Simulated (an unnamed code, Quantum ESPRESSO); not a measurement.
# Ballistic transmission: vacuum gap of 4.0 Å between two K(100) faces, part 2 of 3

Aim: the zero-bias transmission with pwcond for this junction: vacuum gap of 4.0 Å between two K(100) faces.

Quantum ESPRESSO 7.5; plane-wave DFT, PBE, GBRV ultrasoft pseudopotentials; cross-check by the unnamed code with PAW datasets.

So far. Step 2 (SCF with pw.x): The run needed 21 iterations to bring the estimated error under 1e-07 Ry; the largest force on any atom, held or free, is 0.14 eV/Å.

### 3. Transmission with pwcond.x

Level of this step: transmission by pwcond, lead and junction from one cell; plane-wave DFT, PBE, GBRV ultrasoft pseudopotentials (Quantum ESPRESSO).

prefixt takes both regions from one run: the lead from 0 to bdl, the scattering region from bdl to bds (units of alat). ikind = 1 puts the same lead on both sides. The program's T_tot counts both spins in a run without spin; the tables below give T per spin.

Contents of cond.in:

```
&inputcond
  outdir = './out'
  prefixt = 'scf'
  tran_file = 'cond.dat'
  bdl = 1.0000000000
  bds = 6.2575757576
  ikind = 1
  ewind = 4.0
  epsproj = 1e-05
  nz1 = 7
  energy0 = 0.4
  denergy = -0.4
/
21
  0.00000000 0.00000000 0.01000000
  0.00000000 0.10000000 0.04000000
  0.00000000 0.20000000 0.04000000
  0.00000000 0.30000000 0.04000000
  0.00000000 0.40000000 0.04000000
  0.00000000 0.50000000 0.02000000
  0.10000000 0.10000000 0.04000000
  0.10000000 0.20000000 0.08000000
  0.10000000 0.30000000 0.08000000
  0.10000000 0.40000000 0.08000000
  0.10000000 0.50000000 0.04000000
  0.20000000 0.20000000 0.04000000
  0.20000000 0.30000000 0.08000000
  0.20000000 0.40000000 0.08000000
  0.20000000 0.50000000 0.04000000
  0.30000000 0.30000000 0.04000000
  0.30000000 0.40000000 0.08000000
  0.30000000 0.50000000 0.04000000
  0.40000000 0.40000000 0.04000000
  0.40000000 0.50000000 0.04000000
  0.50000000 0.50000000 0.01000000
3
```

Started as:

```console
OMP_NUM_THREADS=1 mpirun -n 2 pwcond.x -in cond.in > cond.out
```

Log:

```text
[banner, memory and clock lines left out]
Program PWCOND v.7.5 starts

          URL

     ./out/scf.save/

     IMPORTANT: XC functional enforced from input :
     Exchange-correlation= PBE
                           (   1   4   3   4   0   0   0)
     Any further DFT definition will be discarded
     Please, verify this is what you really want

     Reading collected, re-writing distributed wavefunctions

===== INPUT FILE containing all the regions =====

     GEOMETRY:

     lattice parameter (alat)  =       9.9778  a.u.
     the volume                =    6215.9067 (a.u.)^3
     the cross section         =      99.5556 (a.u.)^2
     l of the unit cell        =       6.2576 (alat)
     number of atoms/cell      =           12
     number of atomic types    =            1

     crystal axes: (cart. coord. in units of alat)
               a(1) = (  1.0000  0.0000  0.0000 )
               a(2) = (  0.0000  1.0000  0.0000 )
               a(3) = (  0.0000  0.0000  6.2576 )

   Cartesian axes

     site n.     atom                  positions (alat units)
          1        K      tau(  1)=(  0.0000  0.0000  6.2576  )
          2        K      tau(  2)=(  0.5000  0.5000  0.5000  )
          3        K      tau(  3)=(  0.0000  0.0000  1.0000  )
          4        K      tau(  4)=(  0.5000  0.5000  1.5000  )
          5        K      tau(  5)=(  0.0000  0.0000  2.0000  )
          6        K      tau(  6)=(  0.5000  0.5000  2.5000  )
          7        K      tau(  7)=(  0.0000  0.0000  3.2576  )
          8        K      tau(  8)=(  0.5000  0.5000  3.7576  )
          9        K      tau(  9)=(  0.0000  0.0000  4.2576  )
         10        K      tau( 10)=(  0.5000  0.5000  4.7576  )
         11        K      tau( 11)=(  0.0000  0.0000  5.2576  )
         12        K      tau( 12)=(  0.5000  0.5000  5.7576  )

     nr1s                      =           45
     nr2s                      =           45
     nr3s                      =          256
     nr1sx                     =           45
     nr2sx                     =           45
     nr3sx                     =          256
     nr1                       =           45
     nr2                       =           45
     nr3                       =          288
     nr1x                      =           45
     nr2x                      =           45
     nr3x                      =          288

 _______________________________
  Radii of nonlocal spheres:

     type       ibeta     ang. mom.          radius (alat units)
       K          1         0                    0.2029
       K          2         0                    0.2029
       K          3         1                    0.2029
       K          4         1                    0.2029
       K          5         2                    0.2029
       K          6         2                    0.2029
----- General information -----

--- T calc. with identical leads (ikind=1) ---

     nrx                       =           45
     nry                       =           45
     nz1                       =            7

     energy0               =         4.0E-01
     denergy               =        -4.0E-01
     nenergy               =          3
     ecut2d                =         4.0E+01
     ewind                 =         4.0E+00
     epsproj               =         1.0E-05

     number of k_|| points=   21
                       cryst. coord.
        k(    1) = (   0.0000000   0.0000000), wk =   0.0100000
        k(    2) = (   0.0000000   0.1000000), wk =   0.0400000
        k(    3) = (   0.0000000   0.2000000), wk =   0.0400000
        k(    4) = (   0.0000000   0.3000000), wk =   0.0400000
        k(    5) = (   0.0000000   0.4000000), wk =   0.0400000
        k(    6) = (   0.0000000   0.5000000), wk =   0.0200000
        k(    7) = (   0.1000000   0.1000000), wk =   0.0400000
        k(    8) = (   0.1000000   0.2000000), wk =   0.0800000
        k(    9) = (   0.1000000   0.3000000), wk =   0.0800000
        k(   10) = (   0.1000000   0.4000000), wk =   0.0800000
        k(   11) = (   0.1000000   0.5000000), wk =   0.0400000
        k(   12) = (   0.2000000   0.2000000), wk =   0.0400000
        k(   13) = (   0.2000000   0.3000000), wk =   0.0800000
        k(   14) = (   0.2000000   0.4000000), wk =   0.0800000
        k(   15) = (   0.2000000   0.5000000), wk =   0.0400000
        k(   16) = (   0.3000000   0.3000000), wk =   0.0400000
        k(   17) = (   0.3000000   0.4000000), wk =   0.0800000
        k(   18) = (   0.3000000   0.5000000), wk =   0.0400000
        k(   19) = (   0.4000000   0.4000000), wk =   0.0400000
        k(   20) = (   0.4000000   0.5000000), wk =   0.0400000
        k(   21) = (   0.5000000   0.5000000), wk =   0.0100000
----- Information about left/right lead -----

     nocros                   =           18
     noins                    =           18
     norb                     =           54
     norbf                    =          198
     nrz                      =           41

      iorb      type   ibeta   ang. mom.   m       position (alat)
        1        1       1        0        1   taunew(   1)=(  0.0000  0.0000  0.0000)
        2        1       2        0        1   taunew(   2)=(  0.0000  0.0000  0.0000)
        3        1       3        1        1   taunew(   3)=(  0.0000  0.0000  0.0000)
        4        1       3        1        2   taunew(   4)=(  0.0000  0.0000  0.0000)
        5        1       3        1        3   taunew(   5)=(  0.0000  0.0000  0.0000)
        6        1       4        1        1   taunew(   6)=(  0.0000  0.0000  0.0000)
        7        1       4        1        2   taunew(   7)=(  0.0000  0.0000  0.0000)
        8        1       4        1        3   taunew(   8)=(  0.0000  0.0000  0.0000)
        9        1       5        2        1   taunew(   9)=(  0.0000  0.0000  0.0000)
       10        1       5        2        2   taunew(  10)=(  0.0000  0.0000  0.0000)
       11        1       5        2        3   taunew(  11)=(  0.0000  0.0000  0.0000)
       12        1       5        2        4   taunew(  12)=(  0.0000  0.0000  0.0000)
       13        1       5        2        5   taunew(  13)=(  0.0000  0.0000  0.0000)
       14        1       6        2        1   taunew(  14)=(  0.0000  0.0000  0.0000)
       15        1       6        2        2   taunew(  15)=(  0.0000  0.0000  0.0000)
       16        1       6        2        3   taunew(  16)=(  0.0000  0.0000  0.0000)
       17        1       6        2        4   taunew(  17)=(  0.0000  0.0000  0.0000)
       18        1       6        2        5   taunew(  18)=(  0.0000  0.0000  0.0000)
       19        1       1        0        1   taunew(  19)=(  0.5000  0.5000  0.5000)
[...]
146        1       2        0        1   taunew( 146)=(  0.0000  0.0000  4.2576)
      147        1       3        1        1   taunew( 147)=(  0.0000  0.0000  4.2576)
      148        1       3        1        2   taunew( 148)=(  0.0000  0.0000  4.2576)
      149        1       3        1        3   taunew( 149)=(  0.0000  0.0000  4.2576)
      150        1       4        1        1   taunew( 150)=(  0.0000  0.0000  4.2576)
      151        1       4        1        2   taunew( 151)=(  0.0000  0.0000  4.2576)
      152        1       4        1        3   taunew( 152)=(  0.0000  0.0000  4.2576)
      153        1       5        2        1   taunew( 153)=(  0.0000  0.0000  4.2576)
      154        1       5        2        2   taunew( 154)=(  0.0000  0.0000  4.2576)
      155        1       5        2        3   taunew( 155)=(  0.0000  0.0000  4.2576)
      156        1       5        2        4   taunew( 156)=(  0.0000  0.0000  4.2576)
      157        1       5        2        5   taunew( 157)=(  0.0000  0.0000  4.2576)
      158        1       6        2        1   taunew( 158)=(  0.0000  0.0000  4.2576)
      159        1       6        2        2   taunew( 159)=(  0.0000  0.0000  4.2576)
      160        1       6        2        3   taunew( 160)=(  0.0000  0.0000  4.2576)
      161        1       6        2        4   taunew( 161)=(  0.0000  0.0000  4.2576)
      162        1       6        2        5   taunew( 162)=(  0.0000  0.0000  4.2576)
      163        1       1        0        1   taunew( 163)=(  0.5000  0.5000  4.7576)
      164        1       2        0        1   taunew( 164)=(  0.5000  0.5000  4.7576)
      165        1       3        1        1   taunew( 165)=(  0.5000  0.5000  4.7576)
      166        1       3        1        2   taunew( 166)=(  0.5000  0.5000  4.7576)
      167        1       3        1        3   taunew( 167)=(  0.5000  0.5000  4.7576)
      168        1       4        1        1   taunew( 168)=(  0.5000  0.5000  4.7576)
      169        1       4        1        2   taunew( 169)=(  0.5000  0.5000  4.7576)
      170        1       4        1        3   taunew( 170)=(  0.5000  0.5000  4.7576)
      171        1       5        2        1   taunew( 171)=(  0.5000  0.5000  4.7576)
      172        1       5        2        2   taunew( 172)=(  0.5000  0.5000  4.7576)
      173        1       5        2        3   taunew( 173)=(  0.5000  0.5000  4.7576)
      174        1       5        2        4   taunew( 174)=(  0.5000  0.5000  4.7576)
      175        1       5        2        5   taunew( 175)=(  0.5000  0.5000  4.7576)
      176        1       6        2        1   taunew( 176)=(  0.5000  0.5000  4.7576)
      177        1       6        2        2   taunew( 177)=(  0.5000  0.5000  4.7576)
      178        1       6        2        3   taunew( 178)=(  0.5000  0.5000  4.7576)
      179        1       6        2        4   taunew( 179)=(  0.5000  0.5000  4.7576)
      180        1       6        2        5   taunew( 180)=(  0.5000  0.5000  4.7576)
      181        1       1        0        1   taunew( 181)=(  0.0000  0.0000  5.2576)
      182        1       2        0        1   taunew( 182)=(  0.0000  0.0000  5.2576)
      183        1       3        1        1   taunew( 183)=(  0.0000  0.0000  5.2576)
      184        1       3        1        2   taunew( 184)=(  0.0000  0.0000  5.2576)
      185        1       3        1        3   taunew( 185)=(  0.0000  0.0000  5.2576)
      186        1       4        1        1   taunew( 186)=(  0.0000  0.0000  5.2576)
      187        1       4        1        2   taunew( 187)=(  0.0000  0.0000  5.2576)
      188        1       4        1        3   taunew( 188)=(  0.0000  0.0000  5.2576)
      189        1       5        2        1   taunew( 189)=(  0.0000  0.0000  5.2576)
      190        1       5        2        2   taunew( 190)=(  0.0000  0.0000  5.2576)
      191        1       5        2        3   taunew( 191)=(  0.0000  0.0000  5.2576)
      192        1       5        2        4   taunew( 192)=(  0.0000  0.0000  5.2576)
      193        1       5        2        5   taunew( 193)=(  0.0000  0.0000  5.2576)
      194        1       6        2        1   taunew( 194)=(  0.0000  0.0000  5.2576)
      195        1       6        2        2   taunew( 195)=(  0.0000  0.0000  5.2576)
      196        1       6        2        3   taunew( 196)=(  0.0000  0.0000  5.2576)
      197        1       6        2        4   taunew( 197)=(  0.0000  0.0000  5.2576)
      198        1       6        2        5   taunew( 198)=(  0.0000  0.0000  5.2576)
 ngper, shell number =          317          44
 ngper, n2d =          317         145
---  E-Ef =    0.4000000  k =    0.0000000   0.0000000
---  ie =          1  ik =          1
 Nchannels of the left tip =            1
 Right moving states:
   k1(2pi/a)   k2(2pi/a)   E-Ef (eV)
  -0.3029327   0.0000013   0.4000000
 Left moving states:
   k1(2pi/a)   k2(2pi/a)   E-Ef (eV)
   0.3029327   0.0000013   0.4000000

 to transmit
 Band j to band i transmissions and reflections:
    j         i     |T_ij|^2    |R_ij|^2

    1 -->     1     0.99854     0.00146
   Total T_j, R_j =    0.99854  0.00146

E-Ef(ev), T(x2 spins) =    0.4000000   1.9970805
---  E-Ef =    0.0000000  k =    0.0000000   0.0000000
---  ie =          2  ik =          1
 Nchannels of the left tip =            1
 Right moving states:
   k1(2pi/a)   k2(2pi/a)   E-Ef (eV)
  -0.3675683   0.0000006   0.0000000
 Left moving states:
   k1(2pi/a)   k2(2pi/a)   E-Ef (eV)
   0.3675683   0.0000006   0.0000000

 to transmit
 Band j to band i transmissions and reflections:
    j         i     |T_ij|^2    |R_ij|^2

    1 -->     1     0.99329     0.00671
   Total T_j, R_j =    0.99329  0.00671

E-Ef(ev), T(x2 spins) =    0.0000000   1.9865797
---  E-Ef =   -0.4000000  k =    0.0000000   0.0000000
---  ie =          3  ik =          1
 Nchannels of the left tip =            1
 Right moving states:
   k1(2pi/a)   k2(2pi/a)   E-Ef (eV)
  -0.4339177   0.0000001  -0.4000000
 Left moving states:
   k1(2pi/a)   k2(2pi/a)   E-Ef (eV)
   0.4339176   0.0000001  -0.4000000

 to transmit
 Band j to band i transmissions and reflections:
    j         i     |T_ij|^2    |R_ij|^2

    1 -->     1     0.97107     0.02893
   Total T_j, R_j =    0.97107  0.02893

E-Ef(ev), T(x2 spins) =   -0.4000000   1.9421461
 ngper, shell number =          316         157
 ngper, n2d =          316         141
[... further energies and points left out ...]
---  E-Ef =    0.4000000  k =    0.5000000   0.5000000
---  ie =          1  ik =         21
 Nchannels of the left tip =            2
 Right moving states:
   k1(2pi/a)   k2(2pi/a)   E-Ef (eV)
   0.0713340   0.0000000   0.4000000
   0.0745022  -0.0000071   0.4000000
 Left moving states:
   k1(2pi/a)   k2(2pi/a)   E-Ef (eV)
  -0.0713340   0.0000000   0.4000000
  -0.0745022  -0.0000071   0.4000000

 to transmit
 Band j to band i transmissions and reflections:
    j         i     |T_ij|^2    |R_ij|^2

    1 -->     1     0.08872     0.91128
    1 -->     2     0.00000     0.00000
   Total T_j, R_j =    0.08872  0.91128

    2 -->     1     0.00000     0.00000
    2 -->     2     0.07928     0.92072
   Total T_j, R_j =    0.07928  0.92072

E-Ef(ev), T(x2 spins) =    0.4000000   0.3360000
---  E-Ef =    0.0000000  k =    0.5000000   0.5000000
---  ie =          2  ik =         21
 Nchannels of the left tip =            0
 Right moving states:
   k1(2pi/a)   k2(2pi/a)   E-Ef (eV)
 Left moving states:
   k1(2pi/a)   k2(2pi/a)   E-Ef (eV)

 to transmit
          E-Ef(ev), T =    0.0000000   0.0000000
---  E-Ef =   -0.4000000  k =    0.5000000   0.5000000
---  ie =          3  ik =         21
 Nchannels of the left tip =            0
 Right moving states:
   k1(2pi/a)   k2(2pi/a)   E-Ef (eV)
 Left moving states:
   k1(2pi/a)   k2(2pi/a)   E-Ef (eV)

 to transmit
          E-Ef(ev), T =   -0.4000000   0.0000000
   T_tot     0.40000      0.23316E+01
   T_tot     0.00000      0.19234E+01
   T_tot    -0.40000      0.14711E+01

Note: The following floating-point exceptions are signalling: IEEE_UNDERFLOW_FLAG
Note: The following floating-point exceptions are signalling: IEEE_UNDERFLOW_FLAG
```

Numbers from this step:

* lead channels at the Fermi level, one spin: 1.210
* transmission at the Fermi level, one spin: 0.9617
* conductance: 0.9617 G₀

Per spin; mean over the k mesh across the current. Open channels, zone mean against energy, zero at the Fermi level:

| energy (eV) | open channels, zone mean |
| --- | --- |
| -0.400 | 1.01 |
| 0.000 | 1.21 |
| 0.400 | 1.43 |

Per spin; mean over the k mesh across the current. Table of transmission, zone mean by energy, zero at the Fermi level:

| energy (eV) | transmission, zone mean |
| --- | --- |
| -0.400 | 0.736 |
| 0.000 | 0.962 |
| 0.400 | 1.17 |

At 0.000 eV; k in fractions of b1, b2. Transmission by k point:

| k1 | k2 | weight | t | channels |
| --- | --- | --- | --- | --- |
| 0 | 0 | 0.01 | 0.9933 | 1 |
| 0 | 0.1 | 0.04 | 0.9927 | 1 |
| 0 | 0.2 | 0.04 | 0.9894 | 1 |
| 0 | 0.3 | 0.04 | 0.9762 | 1 |
| 0 | 0.4 | 0.04 | 1.3 | 2 |
| 0 | 0.5 | 0.02 | 1.545 | 2 |
| 0.1 | 0.1 | 0.04 | 0.9919 | 1 |
| 0.1 | 0.2 | 0.08 | 0.9876 | 1 |
| 0.1 | 0.3 | 0.08 | 0.9719 | 1 |
| 0.1 | 0.4 | 0.08 | 1.226 | 2 |
| 0.1 | 0.5 | 0.04 | 1.479 | 2 |
| 0.2 | 0.2 | 0.04 | 0.9796 | 1 |
| 0.2 | 0.3 | 0.08 | 0.9552 | 1 |
| 0.2 | 0.4 | 0.08 | 0.89 | 1 |
| 0.2 | 0.5 | 0.04 | 1.279 | 2 |
| 0.3 | 0.3 | 0.04 | 0.9147 | 1 |
| 0.3 | 0.4 | 0.08 | 0.7732 | 1 |
| 0.3 | 0.5 | 0.04 | 0.952 | 2 |
| 0.4 | 0.4 | 0.04 | 0.5587 | 1 |
| 0.4 | 0.5 | 0.04 | 0 | 0 |
| 0.5 | 0.5 | 0.01 | 0 | 0 |

At no point does T exceed the number of channels.

[end of part 2 of 3]

[Logs are printed without paths, hosts, clocks, repeated set-up lines and the standing remarks that a program may print on its own settings, such as how far it seeks lower states.]

[Hosts, paths, dates, database ids (printed as entryN), source tags and the programs' standing remarks are cut or masked in the printed files.]

[Maps of the electrostatic potential energy from the unnamed code leave out the sawtooth potential of an applied field or a dipole correction, so their vacuum need not be flat; planar profiles and work functions include it.]
